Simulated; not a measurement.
# AlRh (Pm-3m): coupling and resistivity against added charge

Wanted: the effect of band filling on phonon scattering in AlRh (Pm-3m).

Calculated with an electronic-structure code; DFT PBEsol, scalar-relativistic, plane waves, PAW; PAW set soft_1.

### 1. Starting point

The structure is cubic, space group Pm-3m (No. 221). Conventional cell: a = 2.977 Å, b = 2.977 Å, c = 2.977 Å, α = 90.00°, β = 90.00°, γ = 90.00°. Nearest to Al lie 8 Rh at 2.58 Å. Rh has 8 Al at 2.58 Å nearest. Farther neighbours are not listed.

### 2. Relaxing cell and atoms

The structure is brought to rest under this functional.

input.yaml

```yaml
crystal:
  lattice:
    - [2.97732247, 0.0, 0.0]
    - [0.0, 2.97732247, 0.0]
    - [0.0, 0.0, 2.97732247]
  atoms:
    - { symbol: Al, position: [0.0, 0.0, 0.0] }
    - { symbol: Rh, position: [0.5, 0.5, 0.5] }
kpoints:
  mp_grid: { grid: [10, 10, 10] }
hamiltonian:
  xc: pbesol
  pseudopotentials: { kind: paw, paw: { folder: soft_1 }, xc_functional: pbe }
scf:
  occupations: { method: gaussian, width: 0.1 }
output:
  forces: true
  stress: true
  eigenvalues: true
  write_density: true
  write_potential: true
  elf: true
  volumetric_format: npy
relax:
  adjacent_minimum: "off"
  f_tol: 0.005
  max_steps: 80
  cell: { stress_tol: 0.05 }
```

The run is started by

```bash
dft run input.yaml --threads 4 --pin off --max-ram 12288MiB --backend cpu --events-out ev --progress --plain --runs-dir out
```

Numbers of over 12 decimals in the logs are rounded to 6 here.

Output:

```text
[the first part of the log is left out]
  E_xc         = -240.494201
  E_vxc        = -285.258111  (∫ρ·V_xc dr)
  E_paw        = -3997.779372  (= ΣΔE_a)
  E_vpaw       = -294.137044  (= ΣTr[D̂ρ^β])
  E_aug_tail   = -0.000200  (compensation charges beyond the density's cutoff)
  E_ewald      = -2246.743622
  E_core_change = 0.295340  (= ΣΔE_core)
  E_smearing   = -0.002002  (= −TS)
  E_closure    = 0.000000  (closes the sum)
  Σ components = -6865.519814   (vs F -6865.519814, Δ=0.00e0)
--- Forces (eV/Å), atoms counted from 1 ---
  atom   1  Al     0.00000000     0.00000000    -0.00000000
  atom   2  Rh     0.00000000     0.00000000     0.00000000
  max |Σ_I F_I| component: 1.35e-28 eV/Å
--- Stress (GPa, compression-positive) ---
       -0.002560      -0.000000       0.000000
       -0.000000      -0.002560      -0.000000
        0.000000      -0.000000      -0.002560
  P = ⅓ Tr σ = -0.0026 GPa (-0.026 kbar)
--- Band table (eV; the first three rows and the last of 56) ---
  k-point 0: bands = ["-61.6834", "-29.5685", "-29.5685", "-29.5685", "6.2227", "12.0789", "12.0789", "15.3966", "15.3966", "15.3966", "22.1735", "22.1735", "22.1735", "26.6851"]
  k-point 1: bands = ["-61.6824", "-29.5832", "-29.5673", "-29.5673", "6.4124", "12.1388", "12.1433", "15.2089", "15.2089", "15.4164", "21.1840", "22.5150", "22.5150", "26.3587"]
  k-point 2: bands = ["-61.6797", "-29.6216", "-29.5642", "-29.5642", "6.9663", "12.2441", "12.3016", "14.7740", "14.7740", "15.4687", "19.4908", "23.4123", "23.4123", "25.5642"]
  k-point 55: bands = ["-61.6519", "-29.6876", "-29.6876", "-29.6876", "11.1710", "11.1710", "11.1710", "16.6489", "16.6489", "18.9351", "19.9336", "19.9336", "19.9336", "23.8963"]
--- Relaxed structure (3 steps of the walk, 3 accepted, 1 SCFs on fresh bases) ---
  F+E_penalty+E_count = -6865.51981435 eV   max|allowed force component| = 6.732e-29 eV/Å   (the final SCF, on the basis selected at the relaxed cell)
  cell:  # Å, volume = 26.2411 Å³
    - [2.971626, 0, 0]
    - [0, 2.971626, 0.0]
    - [0, 0.0, 2.971626]
  atoms:
    - { symbol: Al, position: [0, 0, 0] }
    - { symbol: Rh, position: [0.500000, 0.500000, 0.500000] }
```

The job ended after 1.5 s (4 threads of Intel Xeon Platinum 8375C at 2.90GHz (Ice Lake), shared host; peak memory 0.43 GiB; 4.3 s of CPU time).

Step by step:

```tsv
step	energy less that of the first step (eV)	largest force component (eV/Å)	pressure (GPa)	volume (Å³)
1	0.0000	0.0000	-1.21	26.39
2	-0.0006	0.0000	0.21	26.22
3	-0.0006	0.0000	0.00	26.24
4	-0.0006	0.0000	0.00	26.24
```

The log counts 1 steps on a newly chosen plane-wave basis, not all of them marked here; energy and pressure can jump at such steps.

```tsv
conventional cell, symmetrised	before	after	change
a (Å)	2.977	2.972	-0.2 %
b (Å)	2.977	2.972	-0.2 %
c (Å)	2.977	2.972	-0.2 %
volume (Å³/atom)	13.20	13.12	-0.6 %
```

The relaxed structure:

```cif
data_structure
_symmetry_space_group_name_H-M 'P 1'
_symmetry_Int_Tables_number 1
_cell_length_a 2.9716
_cell_length_b 2.9716
_cell_length_c 2.9716
_cell_angle_alpha 90.000
_cell_angle_beta 90.000
_cell_angle_gamma 90.000
_cell_volume 26.24
loop_
_atom_site_label
_atom_site_type_symbol
_atom_site_fract_x
_atom_site_fract_y
_atom_site_fract_z
_atom_site_occupancy
Al1 Al 0.00000 0.00000 0.00000 1
Rh2 Rh 0.50000 0.50000 0.50000 1
```

This step gave:

* pressure: -0.002560 GPa
* volume per atom: 13.12 Å³/atom
* metallic on mesh: yes
* gap on the k-mesh: 0 eV

Electrostatic potential energy in the ac plane at fractional y = 0.500, with atoms of Rh within 0.2 Å of it. With pseudopotentials it is smooth inside the atoms' cores, unlike the true potential.

Values in eV, 15 rows by 15 columns:
```
 17  17  17  17  17  17  17  16  16  17  17  17  17  17  17
 17  17  17  17  16  15  13  12  12  13  15  16  17  17  17
 18  17  17  15  13   8   1  -4  -4   1   8  13  15  17  17
 18  17  16  13   5  -9 -21 -28 -28 -21  -9   5  13  16  17
 18  17  15   8  -9 -27 -40 -47 -47 -40 -27  -9   8  15  17
 18  17  13   1 -21 -40 -53 -61 -61 -53 -40 -21   1  13  17
 18  16  12  -4 -28 -47 -61 -61 -61 -61 -47 -28  -4  12  16
 18  16  12  -4 -28 -47 -61 -61 -61 -61 -47 -28  -4  12  16
 18  17  13   1 -21 -40 -53 -61 -61 -53 -40 -21   1  13  17
 18  17  15   8  -9 -27 -40 -47 -47 -40 -27  -9   8  15  17
 18  17  16  13   5  -9 -21 -28 -28 -21  -9   5  13  16  17
 18  17  17  15  13   8   1  -4  -4   1   8  13  15  17  17
 17  17  17  17  16  15  13  12  12  13  15  16  17  17  17
 17  17  17  17  17  17  17  16  16  17  17  17  17  17  17
 17  17  17  18  18  18  18  18  18  18  18  18  18  17  17
```
Columns run along a (3.0 Å; values clipped at the 3rd and 97th percentile), rows up along c (3.0 Å). Atoms in or near the plane, at fractional coordinates: Rh at (0.50, 0.50).

Valence density in the ac plane at fractional y = 0.500, with atoms of Rh within 0.2 Å of it. It is the smooth field of the valence electrons, not physical close to the nuclei.

Ten even steps from '0' (0 e/Å³) to '9' (14 e/Å³):
```
000000000000000
000000000000000
000000000000000
000000122100000
000002344320000
000013677631000
000024799742000
000024799742000
000013677631000
000002344320000
000000122100000
000000000000000
000000000000000
000000000000000
000000000000000
```
Columns run along a (3.0 Å), rows up along c (3.0 Å). Atoms in or near the plane, at fractional coordinates: Rh at (0.50, 0.50).

ELF in the ac plane at fractional y = 0.500, with atoms of Rh within 0.2 Å of it. It is the smooth field of the valence electrons, not physical close to the nuclei.

Values, 15 rows by 15 columns:
```
0.41 0.40 0.39 0.37 0.35 0.31 0.28 0.26 0.26 0.28 0.31 0.35 0.37 0.39 0.40
0.41 0.39 0.36 0.32 0.28 0.24 0.22 0.21 0.21 0.22 0.24 0.28 0.32 0.36 0.39
0.39 0.37 0.32 0.27 0.25 0.26 0.29 0.30 0.30 0.29 0.26 0.25 0.27 0.32 0.37
0.37 0.35 0.28 0.25 0.30 0.40 0.47 0.49 0.49 0.47 0.40 0.30 0.25 0.28 0.35
0.36 0.31 0.24 0.26 0.40 0.55 0.62 0.64 0.64 0.62 0.55 0.40 0.26 0.24 0.31
0.34 0.28 0.22 0.29 0.47 0.62 0.69 0.72 0.72 0.69 0.62 0.47 0.29 0.22 0.28
0.33 0.26 0.21 0.30 0.49 0.64 0.72 0.75 0.75 0.72 0.64 0.49 0.30 0.21 0.26
0.33 0.26 0.21 0.30 0.49 0.64 0.72 0.75 0.75 0.72 0.64 0.49 0.30 0.21 0.26
0.34 0.28 0.22 0.29 0.47 0.62 0.69 0.72 0.72 0.69 0.62 0.47 0.29 0.22 0.28
0.36 0.31 0.24 0.26 0.40 0.55 0.62 0.64 0.64 0.62 0.55 0.40 0.26 0.24 0.31
0.37 0.35 0.28 0.25 0.30 0.40 0.47 0.49 0.49 0.47 0.40 0.30 0.25 0.28 0.35
0.39 0.37 0.32 0.27 0.25 0.26 0.29 0.30 0.30 0.29 0.26 0.25 0.27 0.32 0.37
0.41 0.39 0.36 0.32 0.28 0.24 0.22 0.21 0.21 0.22 0.24 0.28 0.32 0.36 0.39
0.41 0.40 0.39 0.37 0.35 0.31 0.28 0.26 0.26 0.28 0.31 0.35 0.37 0.39 0.40
0.41 0.41 0.41 0.39 0.37 0.36 0.34 0.33 0.33 0.34 0.36 0.37 0.39 0.41 0.41
```
Columns run along a (3.0 Å), rows up along c (3.0 Å). Atoms in or near the plane, at fractional coordinates: Rh at (0.50, 0.50).

The largest force is now zero by symmetry and the largest stress component 0.0026 GPa, small enough for phonons.

(Part 1 of 5 ends here.)

[Logs are printed without paths, hosts, clocks, repeated set-up lines and the standing remarks that a program may print on its own settings, such as how far it seeks lower states.]

[Hosts, paths, dates, database ids (printed as entryN), source tags and the programs' standing remarks are cut or masked in the printed files.]
